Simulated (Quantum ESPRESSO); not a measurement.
# 1T-HfSSe, 2 layers, AA stacking, stepped through the field along the normal, part 2 of 4

Wanted: a table for 1T-HfSSe, 2 layers, AA stacking against the field along the normal, and what can be fitted to it.

Quantum ESPRESSO 7.5; plane-wave DFT, PBE, GBRV ultrasoft pseudopotentials.

So far. Step 2 (Variable-cell relaxation of the reference):  The last row is no step: it is a fresh SCF in the final cell with a new plane-wave basis, -1 meV from the row before.

## Step 3: Self-consistent run, 0 V/Å

The self-consistent run of this member.

Level of this step: plane-wave DFT, PBE, GBRV ultrasoft pseudopotentials (Quantum ESPRESSO 7.5).

m0.scf.in

```
&control
  prefix = 'm0.scf'
  outdir = './out'
  pseudo_dir = './pseudo'
  calculation = 'scf'
  tprnfor = .true.
  tefield = .true.
  dipfield = .true.
/
&system
  ibrav = 0
  nat = 6
  ntyp = 3
  ecutwfc = 40
  ecutrho = 200
  occupations = 'smearing'
  smearing = 'fd'
  degauss = 0.002
  edir = 3
  emaxpos = 0.97
  eopreg = 0.04
  eamp = 0.0
  nbnd = 30
/
&electrons
  conv_thr = 1e-09
  mixing_beta = 0.4
  electron_maxstep = 120
  mixing_mode = 'plain'
/
ATOMIC_SPECIES
  Se  78.9710  se_pbe_v1.uspp.F.UPF
  Hf  178.4900  hf_pbe_v1.uspp.F.UPF
  S   32.0600  s_pbe_v1.4.uspp.F.UPF
CELL_PARAMETERS angstrom
  3.67319908400000 0.00000000000000 0.00000000000000
  -1.83659954200000 3.18108372000000 0.00000000000000
  0.00000000000000 0.00000000000000 26.92424315000000
ATOMIC_POSITIONS crystal
  Se  0.666666666700 0.333333333300 0.332755529400
  Hf  0.000000000000 0.000000000000 0.393443680900
  S   0.333333333300 0.666666666700 0.445374224300
  Se  0.666666666700 0.333333333300 0.554768557900
  Hf  0.000000000000 0.000000000000 0.615318601200
  S   0.333333333300 0.666666666700 0.667353731900
K_POINTS automatic
  12 12 1 0 0 0
```

Run with:

```console
> OMP_NUM_THREADS=1 mpirun -n 4 pw.x -nk 4 -in m0.scf.in > m0.scf.out
```

The log of the run:

```text
[banner, memory and clock lines left out]
Program PWSCF v.7.5 starts
[citation notice left out]

[...]
bravais-lattice index     =            0
     lattice parameter (alat)  =       6.9413  a.u.
     unit-cell volume          =    2123.0473 (a.u.)^3
     number of atoms/cell      =            6
     number of atomic types    =            3
     number of electrons       =        48.00
     number of Kohn-Sham states=           30
     kinetic-energy cutoff     =      40.0000  Ry
     charge density cutoff     =     200.0000  Ry
     scf convergence threshold =      1.0E-09
     mixing beta               =       0.4000
     number of iterations used =            8  plain     mixing
     Exchange-correlation=  SLA  PW   PBX  PBC
                           (   1   4   3   4   0   0   0)

[...]
PseudoPot. # 1 for Se read from file:
     ./pseudo/se_pbe_v1.uspp.F.UPF
     Pseudo is Ultrasoft + core correction, Zval =  6.0
     Generated by new atomic code, or converted to UPF format
     Using radial grid of  877 points,  6 beta functions with:
                l(1) =   0
                l(2) =   0
                l(3) =   1
                l(4) =   1
                l(5) =   2
                l(6) =   2
     Q(r) pseudized with  8 coefficients,  rinner =    1.300   1.300   1.300
                                                       1.300   1.300

     PseudoPot. # 2 for Hf read from file:
     ./pseudo/hf_pbe_v1.uspp.F.UPF
     Pseudo is Ultrasoft + core correction, Zval = 12.0
     Generated by new atomic code, or converted to UPF format
     Using radial grid of  921 points,  8 beta functions with:
                l(1) =   0
                l(2) =   0
                l(3) =   0
                l(4) =   1
                l(5) =   1
                l(6) =   2
                l(7) =   2
                l(8) =   3
     Q(r) pseudized with  6 coefficients,  rinner =    1.200   1.200   1.200
                                                       1.200   1.200   1.200
                                                       1.200

     PseudoPot. # 3 for S  read from file:
     ./pseudo/s_pbe_v1.4.uspp.F.UPF
     Pseudo is Ultrasoft + core correction, Zval =  6.0
     Generated by new atomic code, or converted to UPF format
     Using radial grid of  907 points,  6 beta functions with:
                l(1) =   0
                l(2) =   0
                l(3) =   1
                l(4) =   1
                l(5) =   2
                l(6) =   2
     Q(r) pseudized with  8 coefficients,  rinner =    1.300   1.300   1.300
                                                       1.300   1.300

     atomic species   valence    mass     pseudopotential
     Se                6.00    78.97100     Se( 1.00)
     Hf               12.00   178.49000     Hf( 1.00)
     S                 6.00    32.06000     S ( 1.00)

     No symmetry found

[...]
number of k points=    74  Fermi-Dirac smearing, width (Ry)=  0.0020
[...]
Dense  grid:   101533 G-vectors     FFT dimensions: (  32,  32, 240)

     Smooth grid:    72277 G-vectors     FFT dimensions: (  27,  27, 216)

     Check: negative core charge=   -0.000014

     Initial potential from superposition of free atoms

     starting charge      43.9998, renormalised to      48.0000

     negative rho (up, down):  2.332E-01 0.000E+00

     Adding external electric field

     Computed dipole along edir(3) :
        Dipole                0.4791 Ry au,          1.2178 Debye
        Dipole field          0.0028 Ry au,

        Potential amp.       -0.2770 Ry
        Total length         48.8443 bohr

     Starting wfcs are   42 randomized atomic wfcs

     per-process dynamical memory:   155.1 Mb

     Self-consistent Calculation

     iteration #  1     ecut=    40.00 Ry     beta= 0.40
     Davidson diagonalization with overlap
     ethr =  1.00E-02,  avg # of iterations =  4.5

     negative rho (up, down):  2.251E-01 0.000E+00

     Adding external electric field

     Computed dipole along edir(3) :
        Dipole               -0.4006 Ry au,         -1.0182 Debye
        Dipole field         -0.0024 Ry au,

        Potential amp.        0.2316 Ry
        Total length         48.8443 bohr

     total energy              =    -453.81277453 Ry
     estimated scf accuracy    <       2.16409491 Ry

     iteration #  2     ecut=    40.00 Ry     beta= 0.40
[...]
negative rho (up, down):  2.241E-01 0.000E+00

[...]
Dipole                1.3466 Ry au,          3.4226 Debye
[...]
total energy              =    -453.72077427 Ry
     estimated scf accuracy    <       0.88882152 Ry

     iteration #  3     ecut=    40.00 Ry     beta= 0.40
[...]
negative rho (up, down):  2.233E-01 0.000E+00

[...]
Dipole               -0.2767 Ry au,         -0.7034 Debye
[...]
total energy              =    -450.53587768 Ry
     estimated scf accuracy    <     146.62193337 Ry

     iteration #  4     ecut=    40.00 Ry     beta= 0.40
[...]
negative rho (up, down):  2.233E-01 0.000E+00

[...]
Dipole               -0.4668 Ry au,         -1.1865 Debye
[...]
total energy              =    -453.94095172 Ry
     estimated scf accuracy    <       1.09846321 Ry

     iteration #  5     ecut=    40.00 Ry     beta= 0.40
[...]
negative rho (up, down):  2.239E-01 0.000E+00

[...]
Dipole               -0.3500 Ry au,         -0.8896 Debye
[...]
total energy              =    -453.97593134 Ry
     estimated scf accuracy    <       0.30670567 Ry

     iteration #  6     ecut=    40.00 Ry     beta= 0.40
[...]
negative rho (up, down):  2.246E-01 0.000E+00

[...]
Dipole               -0.2941 Ry au,         -0.7475 Debye
[...]
total energy              =    -453.97940870 Ry
     estimated scf accuracy    <       0.21734541 Ry

[...]
iteration # 19     ecut=    40.00 Ry     beta= 0.40
[...]
negative rho (up, down):  2.272E-01 0.000E+00

[...]
Dipole               -0.0000 Ry au,         -0.0001 Debye
[...]
total energy              =    -453.97329246 Ry
     estimated scf accuracy    <       0.00000046 Ry

     iteration # 20     ecut=    40.00 Ry     beta= 0.40
[...]
negative rho (up, down):  2.272E-01 0.000E+00

[...]
Dipole               -0.0000 Ry au,         -0.0001 Debye
[...]
total energy              =    -453.97329280 Ry
     estimated scf accuracy    <       0.00000008 Ry

     iteration # 21     ecut=    40.00 Ry     beta= 0.40
[...]
negative rho (up, down):  2.272E-01 0.000E+00

[...]
Dipole               -0.0002 Ry au,         -0.0005 Debye
[...]
total energy              =    -453.97329282 Ry
     estimated scf accuracy    <       0.00000001 Ry

     iteration # 22     ecut=    40.00 Ry     beta= 0.40
[...]
negative rho (up, down):  2.272E-01 0.000E+00

[...]
Dipole               -0.0001 Ry au,         -0.0002 Debye
[...]
End of self-consistent calculation

          k = 0.0000 0.0000 0.0000 (  8965 PWs)   bands (ev):

   -62.1177 -62.1172 -30.7687 -30.7679 -30.6813 -30.6813 -30.6805 -30.6805
   -13.1304 -12.9718 -11.9225 -11.7013  -4.5912  -3.9557  -2.6203  -2.6203
    -2.5799  -2.5799  -1.4556  -0.4314   0.2005   0.2005   0.2891   0.2891
     1.8842   1.8842   1.9074   1.9074   2.4227   2.5964

          k = 0.0000 0.0962 0.0000 (  8972 PWs)   bands (ev):

   -62.1174 -62.1168 -30.7663 -30.7655 -30.6929 -30.6921 -30.6838 -30.6831
   -13.0549 -12.8969 -11.9145 -11.7023  -4.5015  -3.8837  -2.8535  -2.7462
    -2.5899  -2.5454  -1.2149  -0.4763  -0.3265  -0.2104  -0.0301   0.0711
     1.9045   1.9300   2.1523   2.1763   2.5973   2.8420

[...]
the Fermi energy is     0.6252 ev

!    total energy              =    -453.97329282 Ry
     estimated scf accuracy    <          8.6E-10 Ry
     smearing contrib. (-TS)   =      -0.00000001 Ry
     internal energy E=F+TS    =    -453.97329282 Ry

     The total energy is F=E-TS. E is the sum of the following terms:
     one-electron contribution =   -2112.86240579 Ry
     hartree contribution      =    1059.35452480 Ry
     xc contribution           =    -227.85967784 Ry
     ewald contribution        =     827.39426601 Ry
     electric field correction =       0.00000000 Ry

     convergence has been achieved in  22 iterations

     negative rho (up, down):  2.272E-01 0.000E+00

     Forces acting on atoms (cartesian axes, Ry/au):

     atom    1 type  1   force =    -0.00000000    0.00000005   -0.00347330
     atom    2 type  2   force =    -0.00000001    0.00000000   -0.00287806
     atom    3 type  3   force =    -0.00000003   -0.00000003   -0.00083415
     atom    4 type  1   force =     0.00000001   -0.00000002    0.00117408
     atom    5 type  2   force =    -0.00000001    0.00000006    0.00272422
     atom    6 type  3   force =     0.00000004   -0.00000006    0.00328721

     Total force =     0.006376     Total SCF correction =     0.000105

[...]
```

Run time: 4.7 min. Hardware: 4 MPI ranks of Arm Neoverse V1, shared host; peak memory 1.3 GiB.

Numbers from this step:

| Item | Value |
| --- | --- |
| free energy | -6176.6213 eV |
| Fermi energy | 0.6252 eV |
| dipole along the normal | -4.16e-5 e·Å |
| valence top, on the run's zero | 0.2891 eV |
| conduction bottom, on the run's zero | 0.9821 eV |
| gap by band count | 0.6930 eV |

## Step 4: Electrostatic potential, 0 V/Å

plot_num = 11 writes the bare and Hartree potential, from which vacuum levels or, in a crystal, the mean potential are read.

m0.pot.in

```
&inputpp
  prefix = 'm0.scf'
  outdir = './out'
  filplot = 'm0.pot.dat'
  plot_num = 11
/
```

Run with:

```console
> OMP_NUM_THREADS=1 mpirun -n 4 pp.x -in m0.pot.in > m0.pot.out
```

The log of the run:

```text
[banner, memory and clock lines left out]
Program POST-PROC v.7.5 starts

          URL

     ./out/m0.scf.save/

     IMPORTANT: XC functional enforced from input :
     Exchange-correlation= PBE
                           (   1   4   3   4   0   0   0)
     Any further DFT definition will be discarded
     Please, verify this is what you really want

     Check: negative core charge=   -0.000014

     negative rho (up, down):  2.272E-01 0.000E+00

     Adding external electric field

     Computed dipole along edir(3) :
        Dipole               -0.0001 Ry au,         -0.0002 Debye
        Dipole field         -0.0000 Ry au,

        Potential amp.        0.0000 Ry
        Total length         48.8443 bohr

     Calling punch_plot, plot_num =  11

     Adding external electric field

     Computed dipole along edir(3) :
        Dipole               -0.0001 Ry au,         -0.0002 Debye
        Dipole field         -0.0000 Ry au,

        Potential amp.        0.0000 Ry
        Total length         48.8443 bohr

     Writing data to file  m0.pot.dat
     Message from routine chdens:
     namelist plot not found or invalid, exiting
```

Run time: 1.5 s. Hardware: 4 MPI ranks; peak memory 0.2 GiB; 5.7 s of CPU time.

Read from the output:

| Quantity | Value |
| --- | --- |
| slope of the potential above | 1.88e-5 eV/Å |
| upper vacuum line continued to the top atoms, over the valence top | 5.738 eV |
| slope of the potential below | -2.37e-5 eV/Å |
| lower vacuum line continued to the bottom atoms, over the valence top | 5.737 eV |
| vacuum level at the upper face over the valence top of the mesh | 5.738 eV |
| vacuum level at the lower face over the valence top of the mesh | 5.737 eV |

The potential energy, planar mean oscillates, so the rows of the table below give means over windows of 1 Å about each position, cut where the curve ends. Its maxima inside the range that stand out by 2 % of the span (Å: eV): 9.8: -4.46, 13.5: 4.81, 15.7: -4.56. Its minima: 9.0: -11.9, 11.9: -9.89, 14.9: -11.9, 17.8: -9.76.

Electrostatic potential energy of an electron, with the sawtooth; zero at the highest filled level of the SCF mesh. The potential energy, planar mean by z; means over each step:

z (Å), potential energy, planar mean (eV) and a bar from the least value:
```
        0        5.7 ##############################
        1        5.7 ##############################
        2        5.7 ##############################
        3        5.7 ##############################
        4        5.7 ##############################
        5        5.7 ##############################
        6        5.7 ##############################
        7        5.6 ##############################
        8        2.2 #######################
        9       -9.4 
       10       -5.1 #########
       11       -5.8 #######
       12       -7.7 ####
       13        3.1 #########################
       14        1.9 ######################
       15       -9.5 
       16       -5.1 #########
       17       -5.8 #######
       18       -7.5 ####
       19        3.5 ##########################
       20        5.6 ##############################
       21        5.7 ##############################
       22        5.7 ##############################
       23        5.7 ##############################
       24        5.7 ##############################
       25        5.7 ##############################
       26        5.7 ##############################
```

(Continued in part 3 of 4.)

[Logs are printed without paths, hosts, clocks, repeated set-up lines and the standing remarks that a program may print on its own settings, such as how far it seeks lower states.]

[Hosts, paths, dates, database ids (printed as entryN), source tags and the programs' standing remarks are cut or masked in the printed files.]

[Maps of the electrostatic potential energy from the unnamed code leave out the sawtooth potential of an applied field or a dipole correction, so their vacuum need not be flat; planar profiles and work functions include it.]
